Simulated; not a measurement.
# From PBEsol to G0W0: Ge2H (hydrogen-terminated (111) film, 4 layers), part 2 of 2

How far does one-shot GW move the PBEsol gap of Ge2H (hydrogen-terminated (111) film, 4 layers)?

PBEsol, then G0W0 on it, plane waves, PAW. Known limits of the many-body steps: not at the basis limit; coarse mesh for a sheet; no spin-orbit coupling.

So far. Step 3 (Bands along the symmetry lines): The gap is direct, at Γ.

**4. G0W0 on the 6×6×1 mesh**

Now the one-shot GW correction: screening in the RPA, then the self-energy of the levels asked for. This step takes PAW set soft_1 files.

This step: G0W0 on PBEsol, plane waves, PAW; PAW set soft_1.

input.yaml reads:

```yaml
crystal:
  lattice:
    - [4.000810168, 0.0, 0.0]
    - [-2.000405084, 3.4648032412, 0.0]
    - [0.0, 0.0, 37.4]
  atoms:
    - { symbol: Ge, position: [0.3333333333, 0.6666666667, 0.4465588869] }
    - { symbol: Ge, position: [0.0, 0.0, 0.4674390571] }
    - { symbol: Ge, position: [0.0, 0.0, 0.5325609429] }
    - { symbol: Ge, position: [0.6666666667, 0.3333333333, 0.5534411131] }
    - { symbol: H, position: [0.3333333333, 0.6666666667, 0.405070777] }
    - { symbol: H, position: [0.6666666667, 0.3333333333, 0.594929223] }
  periodic: [true, true, false]
kpoints:
  mp_grid: { grid: [6, 6, 1] }
hamiltonian:
  xc: pbesol
  pseudopotentials: { kind: paw, paw: { folder: soft_1 }, xc_functional: pbe }
scf:
  occupations: { method: fixed }
  convergence: { dr2_threshold: 1.0e-10 }
gw:
  n_empty_bands: 764
  ecut_chi: 75.0
  qp_bands: [v2, c2]
  qp_kpoints: band_edges
  screening: { model: contour_deformation }
```

The run is started by

```bash
$ dft run input.yaml --threads 3 --pin off --max-ram 92160MiB --backend cuda --events-out ev --progress --plain --runs-dir out --devices 1 --max-vram 13GiB
```

Numbers of over 12 decimals in the logs are rounded to 6 here.

The log of the run:

```text
GPUs: using 1 of 1 available (devices: 1).
[...]
GPU FFT provider: cuFFT
GPU libraries: cuBLAS 13.8.2, cuFFT 12.4.0, cuSOLVER 12.3.4
Crystal: 6 atoms, lattice volume = 518.440 Å³
Basis set: ecut = 420 eV, 10229 PW (Γ)
Bands: 35, of which v1, the nominal top of the filled ones, is band 29 counted from 1 (28 counted from 0)
Symmetry: 12 space group operations
[...]
k-points: 7 of 36
[...]
GPU buffer pool allocated for 182250 grid points (all kernels)
[...]
SCF iter   1: F=—  HF=-17045.284914 eV  |F-HF|=—  |Δ(HF+E_count)|=         —  Δρ=2.21e-2  dr2=2.15e0  ethr=3.10e-3  ⟨swp⟩=6.1  Hψ=936  notcnv=0  defer=28
[...]
SCF iter  10: F=-17044.704455 eV  HF=-17044.704455 eV  |F-HF|=2.18e-11  |Δ(HF+E_count)|=   1.96e-9  Δρ=9.30e-8  dr2=4.44e-11  ethr=1.00e-12  ⟨swp⟩=16.6  Hψ=1613  notcnv=0
SCF 1 converged in 10 iterations: F = -17044.704455 eV  dr2 = 4.44e-11
[...]
the band table was solved once the SCF had ended and its energy, with any forces and stress, was formed, with the checks that follow a solve (1261 applications of the Hamiltonian). They found nothing against the state; the energy, forces and stress were not computed again (output.eigenvalues in the input reference)
[...]
G₀W₀ screening: q 1/7
[... further progress lines ...]
SCF converged after 10 iterations
Free energy (F): -17044.704455 eV
[...]
Internal energy: -17044.704455 eV  (E = F + TS)
E sigma→0 (E₀):  -17044.704455 eV
Fermi energy:    -4.542166 eV
[...]
--- Band table (eV; the first three rows and the last of 7) ---
  k-point 0: bands = [... 25 lower, -5.2811, -5.2811, -4.5422, -4.5422, -3.8312, -3.4838, -1.3398 (-1.3398°), -1.0521, ... 2 higher]
  k-point 1: bands = [... 25 lower, -6.6206, -6.1344, -5.8573, -5.0222, -2.4686, -2.4608, -1.2974 (-1.2974°), -0.7203 (-0.7203°), ... 2 higher]
  k-point 2: bands = [... 25 lower, -7.8786, -6.6174, -6.4705, -5.7406, -3.0475, -2.8085, -1.5373, -0.4944 (-0.4944°), ... 2 higher]
  k-point 6: bands = [... 25 lower, -8.6478, -7.6998, -7.6998, -6.7998, -1.4793, -1.4054, -1.4054, 1.0308, ... 2 higher]
  ° read free of the cell's end (the report's vacuum.weakly_bound_levels)
--- G₀W₀: contour deformation, 7 samples at zero and on the imaginary axis and 2 off it, 36 q-points, 764 empty bands' worth ---
  eigenvalues of the whole cell's RPA ε∞ on this k-mesh (on a slab, of 1 + 4πα/V) = 1.1773, 6.6979, 6.6979; static W/v taken at q = 0 is 0.364942
  bands read: the sum over 793 bands ends inside a degenerate multiplet in 1 slot, whose members it reads at an even weight; the widest, k=0: bands 793 to 794 (counted from 1) at 1/2 each
  gw.qp_kpoints: band_edges: 4 of 7 stored k-points solved, in 1 pass; an edge of the gap read off the rows below is read off those points alone
    valence top: of the k-points left out ik 4 came nearest to being solved in a further pass, in band 29 (counted from 1, as in the quasiparticle table): it holds the edge there only if its correction is more favourable than any solved in that band by at least 1.490 eV; those differ by 0.072 eV
    conduction bottom: of the k-points left out ik 5 came nearest to being solved in a further pass, in band 30 (counted from 1, as in the quasiparticle table): it holds the edge there only if its correction is more favourable than any solved in that band by at least 1.713 eV; those differ by 0.193 eV
  `?` marks the rows in doubt; gw_qp.tsv's column doubts and the gw_qp event give each row's grounds
    ik  band        ε_KS         Σx   Σc(E_QP)       V_xc       Z   E_QP_lin       E_QP  E_QP is
     0    28     -4.5422   -15.3405     0.7640   -14.2452  0.7160    -4.8805    -4.8736  root
     0    29     -4.5422   -15.3405     0.7640   -14.2452  0.7160    -4.8805    -4.8736  root
     0    30     -3.8312   -10.1990    -3.2792   -13.9511  0.7223    -3.3417    -3.3584  root
     0    31     -3.4838   -10.9075    -3.3862   -14.8837  0.7213    -2.8645    -2.8939  root
     1    28     -5.8573   -15.0745     1.2579   -13.4312  0.6979    -6.2577    -6.2427  root ?
     1    29     -5.0222   -15.1790     0.9133   -13.9144  0.7123    -5.3812    -5.3734  root
     1    30     -2.4686    -8.5083    -3.5836   -12.4573  0.7170    -2.0944    -2.1032  root
     1    31     -2.4608    -9.2841    -3.6432   -13.4137  0.7171    -1.9569    -1.9743  root
     2    28     -6.4705   -15.2572     1.7619   -12.9680  0.6983    -7.0192    -6.9978  root
     2    29     -5.7406   -15.1313     1.2296   -13.5129  0.7057    -6.1397    -6.1295  root
     2    30     -3.0475    -7.6814    -3.4752   -11.4466  0.7231    -2.7524    -2.7576  root
     2    31     -2.8085    -8.6893    -3.5666   -12.6806  0.7197    -2.3711    -2.3839  root
     3    28     -6.7357   -15.1359     1.8168   -12.7983  0.6959    -7.2775    -7.2565  root
     3    29     -6.0255   -15.1410     1.3611   -13.3769  0.7029    -6.4398    -6.4285  root
     3    30     -3.1638    -7.6666    -3.5146   -11.4611  0.7225    -2.8792    -2.8838  root
     3    31     -2.9949    -8.8446    -3.5078   -12.7727  0.7205    -2.5622    -2.5747  root
```

Run time: 61 s. Hardware: 1 × NVIDIA H100 80GB HBM3 (shared by 6 runs) with 3 threads of AMD EPYC 7R13 (Zen 3), shared host; peak memory 3 GiB.

Numbers from this step:

```
bands summed                                 : 793
plane waves in the screening matrix          : 755
q-points in the mesh                         : 36
G0W0 gap on the mesh                         : 1.515 eV
k of the valence top                         : 0, 0, 0
k of the conduction bottom                   : 0, 0, 0
starting gap on the mesh                     : 0.7109 eV
Z at the valence top                         : 0.7160
Z at the conduction bottom                   : 0.7223
least direct G0W0 gap on the computed points : 1.515 eV
```

The gap on the mesh goes from 0.71 eV to 1.52 eV, a correction of +0.80 eV. Between the two edge states, bare exchange in place of the xc potential would open the gap by 4.85 eV, and correlation takes back 4.04 eV.

Limits: finite bands, cutoff and mesh; coarse mesh for a sheet; no spin-orbit coupling. v1 is the top filled band, c1 the lowest empty one. The levels before and after the correction (eV, zero at the valence-band top of each column):

|  | conduction bottom | valence top |
| --- | --- | --- |
| Kohn-Sham | 0.71 | 0.00 |
| G0W0 | 1.52 | 0.00 |

|  | level | occupation | energy (eV) |
| --- | --- | --- | --- |
| Kohn-Sham | Γ v2-v1 | 2 | 0.000 |
| Kohn-Sham | Γ c1 | 0 | 0.711 |
| Kohn-Sham | Γ c2 | 0 | 1.058 |
| G0W0 | Γ v2-v1 | 2 | 0.000 |
| G0W0 | Γ c1 | 0 | 1.515 |
| G0W0 | Γ c2 | 0 | 1.980 |

The parts of the quasiparticle energy at the two band edges (eV; QP = start + Σx + Σc − Vxc):

| run | edge | start | Σx | Σc | Vxc | Z | QP |
| --- | --- | --- | --- | --- | --- | --- | --- |
| G0W0 | valence top | -4.54 | -15.34 | 0.76 | -14.25 | 0.72 | -4.87 |
| G0W0 | conduction bottom | -3.83 | -10.20 | -3.28 | -13.95 | 0.72 | -3.36 |

**5. Spin-orbit coupling**

Spin-orbit coupling can split or shift the edges; a non-collinear run measures by how much.

This step: DFT, PBEsol with spin-orbit coupling, plane waves, PAW; PAW set soft_1.

input.yaml: that of step 4 with these lines changed.

```diff
@@ -15,13 +15,17 @@
   mp_grid: { grid: [6, 6, 1] }
+  band_path:
+    path: [[0.0, 0.0, 0.0], [0.5, 0.0, 0.0], [0.3333333333, 0.3333333333, 0.0]]
+    npoints: 1
 hamiltonian:
   xc: pbesol
-  pseudopotentials: { kind: paw, paw: { folder: soft_1 }, xc_functional: pbe }
+  pseudopotentials: { kind: paw_fr, paw: { folder: soft_1 }, xc_functional: pbe }
 scf:
-  occupations: { method: fixed }
-  convergence: { dr2_threshold: 1.0e-10 }
-gw:
-  n_empty_bands: 764
-  ecut_chi: 75.0
-  qp_bands: [v2, c2]
-  qp_kpoints: band_edges
-  screening: { model: contour_deformation }
+  occupations: { method: fermi_dirac, width: 0.02 }
+  n_extra_bands: 12
+magnetization:
+  noncollinear: true
+  spin_orbit: true
+output:
+  eigenvalues: true
+  forces: true
+  stress: true
```

The log of the run:

```text
[...]
GPUs: using 1 of 1 available (devices: 1).
[...]
non-collinear run that drives no moment, with spin-orbit: no starting moment large enough to seed its density (crystal.atoms[].spin), no starting occupations that ask for one, no magnetisation constraint and no magnetic field, so the semilocal B_xc is pinned to zero
[...]
GPU FFT provider: cuFFT
GPU libraries: cuBLAS 13.8.2, cuFFT 12.4.0, cuSOLVER 12.3.4
Crystal: 6 atoms, lattice volume = 518.440 Å³
Basis set: ecut = 420 eV, 10229 PW (Γ), exchange–correlation on 54×54×500 points (8 copies of the dense FFT grid, shifted against one another)
Bands: 70, of which v1, the nominal top of the filled ones, is band 58 counted from 1 (57 counted from 0)
Symmetry: 12 space group operations + 12 with time reversal
[...]
k-points: 7 of 36
Projection manifold: j_resolved (fully-relativistic pseudo-atomic orbitals)
[...]
GPU buffer pool allocated for 182250 grid points (all kernels)
[...]
SCF iter   1: F=—  HF=-17045.664415 eV  |F-HF|=—  |Δ(HF+E_count)|=         —  Δρ=2.22e-2  dr2=2.15e0  dr2_m=0.00e0 (ungated)  ethr=3.10e-3  |M|=0.00e0 ∫|m|=0.00e0 μB  |m|>n=0.0e0 m-floor=0.0e0 τ_xc=0.0e0  β_m=0.30  ⟨swp⟩=10.7  Hψ=1386  notcnv=0
[...]
spin=Noncollinear: Resta preconditioning applied to the charge; magnetization (m_x, m_y, m_z) channels mix plain (no charge-response kernel on spin).
[...]
site 0: m = (+0.0000, +0.0000, +0.0000) μB, |m| = 0.0000 μB  (R = 0.64 Å)
  site 1: m = (+0.0000, +0.0000, +0.0000) μB, |m| = 0.0000 μB  (R = 1.00 Å)
  site 2: m = (+0.0000, +0.0000, +0.0000) μB, |m| = 0.0000 μB  (R = 1.00 Å)
  site 3: m = (+0.0000, +0.0000, +0.0000) μB, |m| = 0.0000 μB  (R = 0.64 Å)
  site 4: m = (+0.0000, +0.0000, +0.0000) μB, |m| = 0.0000 μB  (R = 0.64 Å)
  site 5: m = (+0.0000, +0.0000, +0.0000) μB, |m| = 0.0000 μB  (R = 0.64 Å)
Free energy (F): -17045.080944 eV
[...]
Internal energy: -17045.080944 eV  (E = F + TS)
E sigma→0 (E₀):  -17045.080944 eV
Fermi energy:    -4.137365 eV
[...]
--- Forces (eV/Å), atoms counted from 1 ---
  atom   1  Ge     0.00000000    -0.00000000     0.00060360
  atom   2  Ge    -0.00000000     0.00000000     0.00842061
  atom   3  Ge     0.00000000    -0.00000000    -0.00842061
  atom   4  Ge     0.00000000     0.00000000    -0.00060360
  atom   5  H     -0.00000000     0.00000000    -0.00115844
  atom   6  H     -0.00000000    -0.00000000     0.00115844
  max |Σ_I F_I| component: 1.73e-18 eV/Å
--- 2D stress c σ (N/m, compression-positive) ---
        0.178846       0.000000       0.000000
        0.000000       0.178846       0.000000
        0.000000       0.000000       0.000000
  P = ½ c Tr σ = 0.1788 N/m
--- Band table (eV; the first three rows and the last of 7) ---
  k-point 0: bands = [... 54 lower, -4.6359, -4.6359, -4.4448, -4.4448, -3.8299, -3.8299, -3.4823, -3.4823, ... 8 higher]
  k-point 1: bands = [... 54 lower, -5.8550, -5.8550, -5.0191, -5.0191, -2.4687, -2.4687, -2.4611, -2.4611, ... 8 higher]
  k-point 2: bands = [... 54 lower, -6.4761, -6.4761, -5.7354, -5.7354, -3.0462, -3.0462, -2.8077, -2.8077, ... 8 higher]
  k-point 6: bands = [... 54 lower, -7.6938, -7.6938, -6.7993, -6.7993, -1.4829, -1.4829, -1.4044, -1.4044, ... 8 higher]
  ° read free of the cell's end (the report's vacuum.weakly_bound_levels)
[key lines of the parts left out:]
SCF converged after 9 iterations
Magnetization: |M| = 0.0000 μB,  M = (+0.0000, +0.0000, +0.0000) μB
```

Run time: 12 s. Hardware: 1 × NVIDIA H100 80GB HBM3 (shared by 6 runs) with 3 threads; peak memory 1.1 GiB.

Numbers from this step:

```yaml
gap: 0.6148 eV
valence_top_at: Γ
conduction_bottom_at: Γ
least_direct_gap: 0.6148 eV
cell_height: 37.40 Å
thickness_between_outer_atoms: 7.101 Å
ionisation_potential_top_face: 4.445 eV
electron_affinity_top_face: 3.830 eV
```

The gap stands −0.10 eV against PBEsol.

With spin-orbit coupling the PBEsol gap goes from 0.711 eV to 0.615 eV, a change of −0.096 eV, read at the same corners and edge points and on the mesh. Added to the G0W0 gap, 1.515 eV, it gives 1.419 eV.

**6. Outcome**

| Quantity | Value |
| --- | --- |
| PBEsol gap | 0.71 eV, direct |
| G0W0 gap on the mesh | 1.52 eV, from k = Γ to k = Γ |
| with the spin-orbit change | 1.42 eV |
| GW settings | 6×6×1 mesh, 764 empty bands, screening to 75 eV, PAW set soft_1 files |
| known limits | not at the basis limit; coarse mesh for a sheet |

In words: The correction moves the gap on the mesh from 0.71 eV to 1.52 eV (+0.80 eV): the valence edge shifts by −0.33 eV and the conduction edge by +0.47 eV on the run's own scale; in a sheet such absolute shifts are far from their band limit. Z is 0.72 and 0.72 at the edges, as usual for well-defined quasiparticles. The GW step took 61 s, about 3.3 times the 18 s of the PBEsol step. The run is at finite bands, cutoff and mesh; with a second rung (338 bands and 41 eV gave 1.40 eV, 793 bands and 75 eV 1.52 eV), a line in one over the bands estimates the limit at 1.60 eV on this mesh. In a film the band edges may be surface states, so its gap need not approach the bulk's. At these cutoffs the gaps of films stand short of the band limit, often by tenths of an eV, while the trend with thickness is less touched. The mesh in the plane is coarse for a sheet; gap and any exciton binding can still move on denser ones.

[Paths, hosts, dates, memory and timing lines, banners, echoed tables and standing remarks are left out of the program output.]

[Logs are printed without paths, hosts, clocks, repeated set-up lines and the standing remarks that a program may print on its own settings, such as how far it seeks lower states.]

[Runs of the session that timed out or met a known fault of the program may be left out.]

[Cells called generated may have been cut or substituted from an entry of the Crystallography Open Database or the Materials Project.]

[Hosts, paths, dates, database ids (printed as entryN), source tags and the programs' standing remarks are cut or masked in the printed files.]
